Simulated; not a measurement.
# ZrSe2/ZrSe2 (1T multilayer): band gap by G0W0 on LDA

How far does one-shot GW move the LDA gap of ZrSe2/ZrSe2 (1T multilayer)?

Method: LDA, then G0W0 on it, plane waves, PAW.

## Step 1: The starting structure

The cell holds 6 atoms: 2 Zr and 4 Se. Cell: a = 3.790 Å, b = 3.790 Å, c = 46.000 Å, α = 90.0°, β = 90.0°, γ = 120.0°. Regions: layer 1 (ZrSe2), 3 atoms (1 Zr and 2 Se); layer 2 (ZrSe2), 3 atoms (1 Zr and 2 Se). Vacuum lies along c.

Structure file:

```cif
data_structure
_symmetry_space_group_name_H-M 'P 1'
_symmetry_Int_Tables_number 1
_cell_length_a 3.7900
_cell_length_b 3.7900
_cell_length_c 46.0000
_cell_angle_alpha 90.000
_cell_angle_beta 90.000
_cell_angle_gamma 120.000
_cell_volume 572.23
loop_
_atom_site_label
_atom_site_type_symbol
_atom_site_fract_x
_atom_site_fract_y
_atom_site_fract_z
_atom_site_occupancy
Zr1 Zr 0.00000 0.00000 0.43196 1
Se2 Se 0.33333 0.66667 0.46630 1
Se3 Se 0.66667 0.33333 0.39761 1
Zr4 Zr 0.00000 0.00000 0.56804 1
Se5 Se 0.33333 0.66667 0.60239 1
Se6 Se 0.66667 0.33333 0.53370 1
```

The start is a generated structure, not a measured one. The default PAW set here is soft_2. Its files were made with PBE. The Coulomb interaction is cut off across the vacuum.

## Step 2: Relaxing the structure

A relaxation at this level of theory: leftover forces would pass straight into the levels.

This step: DFT, LDA, plane waves, PAW.

input.yaml

```yaml
crystal:
  lattice:
    - [3.79, 0.0, 0.0]
    - [-1.895, 3.2822362803, 0.0]
    - [0.0, 0.0, 46.0]
  atoms:
    - { symbol: Zr, position: [0.0, 0.0, 0.4319565218] }
    - { symbol: Se, position: [0.3333333333, 0.6666666667, 0.4663043478] }
    - { symbol: Se, position: [0.6666666667, 0.3333333333, 0.3976086956] }
    - { symbol: Zr, position: [0.0, 0.0, 0.5680434782] }
    - { symbol: Se, position: [0.3333333333, 0.6666666667, 0.6023913044] }
    - { symbol: Se, position: [0.6666666667, 0.3333333333, 0.5336956522] }
  periodic: [true, true, false]
kpoints:
  mp_grid: { grid: [6, 6, 1] }
hamiltonian:
  xc: lda
scf:
  occupations: { method: fermi_dirac, width: 0.02 }
relax:
  f_tol: 0.01
  max_steps: 100
  cell: {}
output:
  write_density: true
  write_potential: true
  elf: true
  volumetric_format: npy
```

Command:

```sh
> dft run input.yaml --threads 4 --pin off --max-ram 17510MiB --backend cpu --events-out ev --progress --plain --runs-dir out
```

Numbers of over 12 decimals in the logs are rounded to 6 here.

What it wrote:

```text
Engine: dft, aarch64-unknown-linux-gnu
Pseudopotentials: kind: paw
Pseudopotential: Zr, paw, valence charge 12, recommended cutoff 420 eV (normal), Zr.paw
Pseudopotential: Se, paw, valence charge 16, recommended cutoff 420 eV (normal), Se.paw
Functional definition: SPW92
  exchange = slater_x
  correlation = pw_c
Crystal: 6 atoms, lattice volume = 572.225 Å³
Basis set: ecut = 420 eV, 11205 PW (Γ)
Bands: 53, of which v1, the nominal top of the filled ones, is band 44 counted from 1 (43 counted from 0)
Symmetry: 12 space group operations
Space group: P-3m1 (ITA 164), of the structure as read, at distance tolerance 8.3e-5 Å
k-points: 7 of 36
Non-local potential: Zr, projectors of the file, l = 0: 3, l = 1: 2, l = 2: 2, l = 3: 2
Non-local potential: Se, projectors of the file, l = 0: 2, l = 1: 2, l = 2: 3, l = 3: 1
PAW form: soft (Blöchl's): semilocal exchange-correlation on the pseudo side does not see the compensation charge
PAW frozen core: Zr, regenerated for the run's functional, and the local potential with it (the file was generated under x = pbe(κ = 0.804, μ = 0.219515), c = pbe(β = 0.066725))
PAW frozen core: Se, regenerated for the run's functional, and the local potential with it (the file was generated under x = pbe(κ = 0.804, μ = 0.219515), c = pbe(β = 0.066725))
PAW one-centre angular grid: Zr, 590 points (default); XC on 64 Gauss nodes
PAW one-centre angular grid: Se, 590 points (default); XC on 64 Gauss nodes
Initial density: superposition of atomic densities (neutral atoms: chi_scale 0, normalization atom), corrected by the library's trained network
Initial wavefunctions: pseudopotential atomic-orbital guess
Functional: x = slater, c = lda
SCF iter   1: F=—  HF=-29695.725600 eV  |F-HF|=—  |Δ(HF+E_count)|=         —  Δρ=2.40e-3  dr2=2.32e-2  ethr=1.77e-3  ⟨swp⟩=12.4  Hψ=1735  notcnv=0
preconditioner: auto → Resta (q_TF=auto, 1.997 Å⁻¹)  ε∞=2.4  [insulator: Δε(μ)=0.329 eV  Ē_g=7.544 eV  σ=0.020 eV  W_gap=1.00  n_scr=82 (ndim 8)  ℏωp=8.8 eV  f_vac=0.720  D(μ)=0.00/eV (n_scr^D=0)  ε∞_Penn≈2.4  vacuum switching on, ρ_ref=4.1e-3 e/Å³]
SCF iter   2: F=—  HF=-29695.718694 eV  |F-HF|=—  |Δ(HF+E_count)|=   6.91e-3  Δρ=1.36e-3  dr2=2.34e-2  ethr=2.64e-5  ⟨swp⟩=3.9  Hψ=994  notcnv=0  defer=21
SCF iter   3: F=—  HF=-29695.717723 eV  |F-HF|=—  |Δ(HF+E_count)|=   9.71e-4  Δρ=8.85e-4  dr2=1.27e-2  ethr=2.64e-5  ⟨swp⟩=2.7  Hψ=517  notcnv=0  defer=21
SCF iter   4: F=—  HF=-29695.716914 eV  |F-HF|=—  |Δ(HF+E_count)|=   8.09e-4  Δρ=2.40e-4  dr2=4.93e-4  ethr=1.45e-5  ⟨swp⟩=2.6  Hψ=506  notcnv=0  defer=21
SCF iter   5: F=—  HF=-29695.716850 eV  |F-HF|=—  |Δ(HF+E_count)|=   6.36e-5  Δρ=8.66e-5  dr2=7.04e-5  ethr=5.60e-7  ⟨swp⟩=3.6  Hψ=701  notcnv=0  defer=21
SCF iter   6: F=—  HF=-29695.716947 eV  |F-HF|=—  |Δ(HF+E_count)|=   9.67e-5  Δρ=2.04e-5  dr2=4.48e-6  ethr=8.00e-8  ⟨swp⟩=3.9  Hψ=731  notcnv=0  defer=21
SCF iter   7: F=—  HF=-29695.716949 eV  |F-HF|=—  |Δ(HF+E_count)|=   2.52e-6  Δρ=6.34e-6  dr2=3.64e-7  ethr=5.10e-9  ⟨swp⟩=3.1  Hψ=537  notcnv=0  defer=21
SCF iter   8: F=-29695.716950 eV  HF=-29695.716950 eV  |F-HF|=7.89e-8  |Δ(HF+E_count)|=   8.36e-7  Δρ=1.67e-6  dr2=3.09e-8  ethr=1.14e-10  ⟨swp⟩=13.9  Hψ=2999  notcnv=0
SCF 1 converged in 8 iterations: F = -29695.716950 eV  dr2 = 3.09e-8
  greatest PAW one-centre occupation: 1.000 electrons in one spin orbital (limit 2), on the Se atom at site 4 (counted from 0), in its partial waves of l = 2
relax step   1: F+E_penalty+E_count = -29695.71695031 eV  Δ(F+E_penalty+E_count) = +0.000e0 eV  max|allowed force component| = 4.967e-1 eV/Å  Δτ_max = 0.0000 Å  P = -5.325 N/m  Ω = 572.225 Å³  fix = [c, alpha, beta]  reactions: c +0.000 N/m  (8 SCF iters, dr2 threshold 1.00e-7 eV, accepted)
[...]
relax step   2: F+E_penalty+E_count = -29695.70077553 eV  Δ(F+E_penalty+E_count) = +1.617e-2 eV  max|allowed force component| = 8.793e-1 eV/Å  Δτ_max = 0.1929 Å  P = +4.456 N/m  Ω = 547.324 Å³  energy of the carried Pulay correction = +1.209e-3 eV  fix = [c, alpha, beta]  (8 SCF iters, dr2 threshold 6.00e-7 eV, rejected (line search))
[...]
relax step   3: F+E_penalty+E_count = -29695.83040597 eV  Δ(F+E_penalty+E_count) = -1.135e-1 eV  max|allowed force component| = 1.276e-1 eV/Å  Δτ_max = 0.0947 Å  P = -0.540 N/m  Ω = 548.769 Å³  energy of the carried Pulay correction = +1.137e-3 eV  fix = [c, alpha, beta]  reactions: c -0.000 N/m  (11 SCF iters, accepted)
[...]
relax step   4: F+E_penalty+E_count = -29695.83705638 eV  Δ(F+E_penalty+E_count) = -6.650e-3 eV  max|allowed force component| = 1.120e-2 eV/Å  Δτ_max = 0.0968 Å  P = -0.015 N/m  Ω = 549.352 Å³  energy of the carried Pulay correction = +1.108e-3 eV  fix = [c, alpha, beta]  reactions: c -0.000 N/m  (8 SCF iters, dr2 threshold 6.00e-7 eV, accepted)
[...]
relax step   5: F+E_penalty+E_count = -29695.83733819 eV  Δ(F+E_penalty+E_count) = -2.818e-4 eV  max|allowed force component| = 2.258e-2 eV/Å  Δτ_max = 0.0253 Å  P = +0.074 N/m  Ω = 549.111 Å³  energy of the carried Pulay correction = +1.120e-3 eV  fix = [c, alpha, beta]  reactions: c +0.000 N/m  (9 SCF iters, dr2 threshold 7.84e-9 eV, accepted)
[...]
relax step   6: F+E_penalty+E_count = -29695.83748032 eV  Δ(F+E_penalty+E_count) = -1.421e-4 eV  max|allowed force component| = 8.750e-4 eV/Å  Δτ_max = 0.0078 Å  P = +0.003 N/m  Ω = 549.060 Å³  energy of the carried Pulay correction = +1.123e-3 eV  fix = [c, alpha, beta]  reactions: c +0.000 N/m  (7 SCF iters, dr2 threshold 3.19e-8 eV, accepted)
[...]
relax step   7: F+E_penalty+E_count = -29695.83642368 eV  Δ(F+E_penalty+E_count) = +1.057e-3 eV  max|allowed force component| = 8.286e-4 eV/Å  Δτ_max = 0.0000 Å  P = -0.000 N/m  Ω = 549.060 Å³  fix = [c, alpha, beta]  reactions: c -0.000 N/m  stress off target by 4.79e-4 N/m on what of the cell is left free  SCF on the basis re-selected at this cell (its energy is not comparable with the rows above)  (7 SCF iters)
basis re-selected at this cell: Δ(F+E_penalty+E_count) = +1.057e-3 eV, ΔP = -0.004 N/m vs the last step (what re-selecting the basis moved, of the pressure what is left beyond the Pulay correction that the steps carried, after the strain that the cell walked since its last selection, with what the two solves' SCF thresholds leave and, on support functions, any second-order correction that the steps lacked; it is no measure of the basis error at this ecutwfc). The dense FFT grid was sized anew with the basis: this SCF ran on 25×25×320 points, the steps before it on 27×27×320, so part of this shift can come from that change (see relax.cell in the input reference). [rest of the remark cut]
WARN: The output density's exchange-correlation potential varies sharply where the density is thin. Do not read a vacuum level from v_tot or v_xc, or from such a field of the output density. On a cell that repeats whose density bears no net charge and no dipole along the vacuum's axis use v_es (v_loc + v_h of the components); under efield.dipole_correction with no amplitude use v_es + v_field, which holds any externa [...]
SCF converged after 7 iterations
Free energy (F): -29695.836424 eV
Harris-Foulkes:  -29695.836424 eV  (|F-HF|=1.53e-10)
Internal energy: -29695.836012 eV  (E = F + TS)
E sigma→0 (E₀):  -29695.836218 eV
Entropy (-TS):   -0.000412 eV (-0.069 meV/atom)
Fermi energy:    -5.557842 eV
--- Per-component energies (eV) ---
  E_band       = -3071.585553
  E_kinetic    = 1148.256738
  E_local      = -463597.907475  (includes V_loc(G=0)·N_el)
  E_nonlocal   = -2193.517342
  E_hartree    = 230829.944574
  E_xc         = -738.817382
  E_vxc        = -779.627405  (∫ρ·V_xc dr)
  E_paw        = -13003.515174  (= ΣΔE_a)
  E_vpaw       = 691.321729  (= ΣTr[D̂ρ^β])
  E_aug_tail   = -0.002376  (compensation charges beyond the density's cutoff)
  E_ewald      = 217850.112173
  E_core_change = 9.610251  (= ΣΔE_core)
  E_smearing   = -0.000412  (= −TS)
  E_closure    = 0.000000  (closes the sum)
  Σ components = -29695.836424   (vs F -29695.836424, Δ=0.00e0)
--- Forces (eV/Å), atoms counted from 1 ---
  atom   1  Zr    -0.00000000     0.00000000     0.00059206
  atom   2  Se     0.00000000     0.00000000     0.00027425
  atom   3  Se     0.00000000    -0.00000000     0.00082862
  atom   4  Zr    -0.00000000    -0.00000000    -0.00059206
  atom   5  Se    -0.00000000     0.00000000    -0.00082862
  atom   6  Se     0.00000000    -0.00000000    -0.00027425
  max |Σ_I F_I| component: 9.40e-18 eV/Å
--- 2D stress c σ (N/m, compression-positive) ---
       -0.000479      -0.000000       0.000000
       -0.000000      -0.000479       0.000000
        0.000000       0.000000      -0.000000
  P = ½ c Tr σ = -0.0005 N/m
--- Band table (eV; the first three rows and the last of 7) ---
  k-point 0: bands = [... 40 lower, -5.7856, -5.7856, -5.6382, -5.6382, -4.6841, -4.6841, -4.6612, -4.6612, ... 5 higher]
  k-point 1: bands = [... 40 lower, -6.7753, -6.5328, -6.3602, -6.1215, -4.7425, -4.7243, -3.8701, -3.8408, ... 5 higher]
  k-point 2: bands = [... 40 lower, -7.3195, -6.9497, -6.7319, -6.6588, -5.2661, -5.1549, -3.2718, -3.1997, ... 5 higher]
  k-point 6: bands = [... 40 lower, -8.0490, -7.8459, -7.8459, -7.5998, -3.8721, -3.8369, -3.4485, -3.4485, ... 5 higher]
  the weakly bound empty levels are not read free of the cell's end (no_gap_told)
--- Relaxed structure (6 steps of the walk, 5 accepted, 1 SCFs on fresh bases) ---
  F+E_penalty+E_count = -29695.83642368 eV   max|allowed force component| = 8.286e-4 eV/Å   (the final SCF, on the basis selected at the relaxed cell)
  cell:  # Å, volume = 549.0596 Å³
    - [3.712492, 0, 0]
    - [-1.856246, 3.215112, 0]
    - [0, 0, 46.0]
  atoms:
    - { symbol: Zr, position: [0, 0, 0.435319] }
    - { symbol: Se, position: [0.333333, 0.666667, 0.469502] }
    - { symbol: Se, position: [0.666667, 0.333333, 0.401303] }
    - { symbol: Zr, position: [0, 0, 0.564681] }
    - { symbol: Se, position: [0.333333, 0.666667, 0.598697] }
    - { symbol: Se, position: [0.666667, 0.333333, 0.530498] }
```

Elapsed: 24 s, on 4 threads of Arm Neoverse V1, shared host; peak memory 1.1 GiB.

The steps of the relaxation:

| step | energy less that of the first step (eV) | largest force component (eV/Å) | volume (Å³) |
| --- | --- | --- | --- |
| 1 | 0.0000 | 0.4967 | 572.23 |
| 2 | 0.0162 | 0.8793 | 547.32 |
| 3 | -0.1135 | 0.1276 | 548.77 |
| 4 | -0.1201 | 0.0112 | 549.35 |
| 5 | -0.1204 | 0.0226 | 549.11 |
| 6 | -0.1205 | 0.0009 | 549.06 |
| 7* | -0.1195 | 0.0008 | 549.06 |

Relaxation steps marked * repeat the geometry before them on a plane-wave basis chosen anew for their cell, so energy and pressure can jump there. Relaxation step 2 was tried and not accepted.

The run keeps the 12 symmetry operations that it works with, so distortions that break them were not tested.

```csv
cell as run,before,after,change
a (Å),3.790,3.712,-2.0 %
b (Å),3.790,3.712,-2.0 %
```

The atoms that moved most (Å, along periodic axes as changes of fractional coordinates times the final cell, across vacuum about the mean position):

```csv
atom,dx,dy,dz,length
Se3,0.000,0.000,0.170,0.170
Se5,0.000,0.000,-0.170,0.170
Zr4,0.000,0.000,-0.155,0.155
Zr1,0.000,0.000,0.155,0.155
Se2,0.000,0.000,0.147,0.147
Se6,0.000,0.000,-0.147,0.147
```

The relaxed structure:

```xyz
6
Lattice="3.7125 0.0000 0.0000 -1.8562 3.2151 0.0000 0.0000 0.0000 46.0000" Properties=species:S:1:pos:R:3
Zr    0.0000    0.0000   20.0247
Se    0.0000    2.1434   21.5971
Se    1.8562    1.0717   18.4600
Zr    0.0000    0.0000   25.9753
Se    0.0000    2.1434   27.5400
Se    1.8562    1.0717   24.4029
```

## Step 3: Bands along the symmetry lines

Levels along a band path, at the cheap level, show where the edges lie and whether the meshes to come will hold them.

The cell differs from the one that the last finished run ended in (c 46.000 → 41.400 Å).

input.yaml

```yaml
crystal:
  lattice:
    - [3.7124920231, 0.0, 0.0]
    - [-1.8562460115, 3.2151124033, 0.0]
    - [0.0, 0.0, 41.4]
  atoms:
    - { symbol: Zr, position: [0.0, 0.0, 0.4281324749] }
    - { symbol: Se, position: [0.3333333333, 0.6666666667, 0.4661134961] }
    - { symbol: Se, position: [0.6666666667, 0.3333333333, 0.3903370596] }
    - { symbol: Zr, position: [0.0, 0.0, 0.5718675251] }
    - { symbol: Se, position: [0.3333333333, 0.6666666667, 0.6096629404] }
    - { symbol: Se, position: [0.6666666667, 0.3333333333, 0.5338865039] }
  periodic: [true, true, false]
kpoints:
  mp_grid: { grid: [6, 6, 1] }
  band_path:
    path:
      - [0, 0, 0]
      - [0.5, 0, 0]
      - [0.3333333333333, 0.3333333333333, 0]
      - [0, 0, 0]
    npoints: 10
hamiltonian:
  xc: lda
scf:
  occupations: { method: fermi_dirac, width: 0.02 }
  n_extra_bands: 6
output:
  eigenvalues: true
  forces: true
  stress: true
  write_density: true
  write_potential: true
  elf: true
  volumetric_format: npy
```

What it wrote:

```text
[...]
Crystal: 6 atoms, lattice volume = 494.154 Å³
Basis set: ecut = 420 eV, 9715 PW (Γ)
Bands: 50, of which v1, the nominal top of the filled ones, is band 44 counted from 1 (43 counted from 0)
Symmetry: 12 space group operations
[...]
k-points: 7 of 36
[...]
SCF iter   1: F=—  HF=-29695.854329 eV  |F-HF|=—  |Δ(HF+E_count)|=         —  Δρ=2.60e-3  dr2=3.07e-2  ethr=1.77e-3  ⟨swp⟩=10.6  Hψ=1656  notcnv=0
[...]
SCF iter   8: F=-29695.836434 eV  HF=-29695.836434 eV  |F-HF|=5.65e-9  |Δ(HF+E_count)|=   1.96e-7  Δρ=2.12e-6  dr2=3.32e-8  ethr=1.14e-10  ⟨swp⟩=18.3  Hψ=3510  notcnv=0
SCF 1 converged in 8 iterations: F = -29695.836434 eV  dr2 = 3.32e-8
[...]
NSCF: frozen V_eff on 31 k-points
[...]
SCF converged after 8 iterations
Free energy (F): -29695.836434 eV
[...]
Internal energy: -29695.836022 eV  (E = F + TS)
E sigma→0 (E₀):  -29695.836228 eV
Entropy (-TS):   -0.000412 eV (-0.069 meV/atom)
Fermi energy:    -5.557964 eV
[...]
--- Forces (eV/Å), atoms counted from 1 ---
  atom   1  Zr     0.00000000    -0.00000000     0.00061618
  atom   2  Se     0.00000000    -0.00000000     0.00029878
  atom   3  Se    -0.00000000     0.00000000     0.00075298
  atom   4  Zr    -0.00000000     0.00000000    -0.00061618
  atom   5  Se     0.00000000    -0.00000000    -0.00075298
  atom   6  Se    -0.00000000     0.00000000    -0.00029878
  max |Σ_I F_I| component: 1.86e-17 eV/Å
--- 2D stress c σ (N/m, compression-positive) ---
       -0.000197       0.000000       0.000000
        0.000000      -0.000197       0.000000
        0.000000       0.000000       0.000000
  P = ½ c Tr σ = -0.0002 N/m
--- Band table (eV; the first three rows and the last of 7) ---
  k-point 0: bands = [... 40 lower, -5.7858, -5.7858, -5.6383, -5.6383, -4.6842, -4.6842, -4.6613, -4.6613, ... 2 higher]
  k-point 1: bands = [... 40 lower, -6.7755, -6.5329, -6.3604, -6.1217, -4.7426, -4.7244, -3.8702, -3.8409, ... 2 higher]
  k-point 2: bands = [... 40 lower, -7.3196, -6.9498, -6.7320, -6.6589, -5.2662, -5.1550, -3.2719, -3.1998, ... 2 higher]
  k-point 6: bands = [... 40 lower, -8.0491, -7.8460, -7.8460, -7.6000, -3.8722, -3.8370, -3.4486, -3.4486, ... 2 higher]
```

Run time: 7.8 s. Hardware: 4 threads; peak memory 1 GiB.

Numbers from this step:

```
filled bands                    : 44
gap                             : 0.1689 eV
valence top at                  : Γ
conduction bottom at            : M
least direct gap                : 0.9541 eV
cell height                     : 41.4 Å
thickness between outer atoms   : 9.080 Å
ionisation potential (top face) : 5.638 eV
electron affinity (top face)    : 5.469 eV
```

The gap is indirect, with the least direct gap 0.79 eV higher.

Electronic bands along the path, in eV, zero at the top of the highest nominally filled band:

```csv
point,band 41,band 42,band 43,band 44,band 45,band 46,band 47,band 48
Γ,-0.15,-0.15,0.00,0.00,0.95,0.95,0.98,0.98
halfway,-1.20,-1.19,-1.01,-0.70,0.62,0.68,2.13,2.20
M,-2.06,-1.30,-1.29,-1.03,0.17,0.30,2.61,2.62
halfway,-2.44,-2.11,-1.86,-1.56,0.97,1.20,2.53,2.56
K,-2.41,-2.21,-2.21,-1.96,1.77,1.80,2.19,2.19
halfway,-1.94,-1.91,-1.05,-0.89,1.17,1.30,1.62,1.83
Γ,-0.15,-0.15,0.00,0.00,0.95,0.95,0.98,0.98
```

ELF in the ca plane at fractional y = 0.000, with atoms of Zr within 0.2 Å of it. It is the smooth field of the valence electrons, not physical close to the nuclei.

Ten even steps from '0' (0.00) to '9' (0.77), each cell a mean:
```
00000000000000000001116967931110000111397696
00000000000000000123323899623331001333269983
00000000000000001357763233247763003677423323
00000000000000014689997312489985115899842137
00000000000000025799998533699996116999963358
00000000000000024789998423689986116899863248
00000000000000012578885211368874114788631125
00000000000000001245542577425542002455247752
00000000000000000012215999921210000121299995
00000000000000000000017925940000000000495297
```
Columns run along c (16.0 Å, from fractional 0.22 to 0.60 of the cell), rows up along a (3.7 Å). Atoms in or near the plane, at fractional coordinates: Zr at (0.43, 0.00), Zr at (0.57, 0.00).

Valence density in the ca plane at fractional y = 0.000, with atoms of Zr within 0.2 Å of it. It is the smooth field of the valence electrons, not physical close to the nuclei.

Values in e/Å³, 6 rows by 16 columns, each cell a mean:
```
0.0 0.0 0.0 0.0 0.0 0.0 0.0 0.1 2.2 2.4 0.1 0.0 0.0 0.1 2.4 2.2
0.0 0.0 0.0 0.0 0.0 0.0 0.1 0.2 0.4 0.5 0.2 0.1 0.1 0.2 0.5 0.4
0.0 0.0 0.0 0.0 0.0 0.0 0.1 0.4 0.2 0.2 0.4 0.1 0.1 0.4 0.2 0.2
0.0 0.0 0.0 0.0 0.0 0.0 0.1 0.3 0.2 0.2 0.3 0.1 0.1 0.3 0.2 0.2
0.0 0.0 0.0 0.0 0.0 0.0 0.1 0.2 0.9 0.9 0.2 0.1 0.1 0.2 0.9 0.9
0.0 0.0 0.0 0.0 0.0 0.0 0.0 0.1 2.6 2.7 0.1 0.0 0.0 0.1 2.7 2.6
```
Columns run along c (16.0 Å, from fractional 0.22 to 0.60 of the cell), rows up along a (3.7 Å). Atoms in or near the plane, at fractional coordinates: Zr at (0.43, 0.00), Zr at (0.57, 0.00).

[end of part 1 of 2]

[Paths, hosts, dates, memory and timing lines, banners, echoed tables and standing remarks are left out of the program output.]

[Logs are printed without paths, hosts, clocks, repeated set-up lines and the standing remarks that a program may print on its own settings, such as how far it seeks lower states.]

[Runs of the session that timed out or met a known fault of the program may be left out.]

[Cells called generated may have been cut or substituted from an entry of the Crystallography Open Database or the Materials Project.]

[Hosts, paths, dates, database ids (printed as entryN), source tags and the programs' standing remarks are cut or masked in the printed files.]
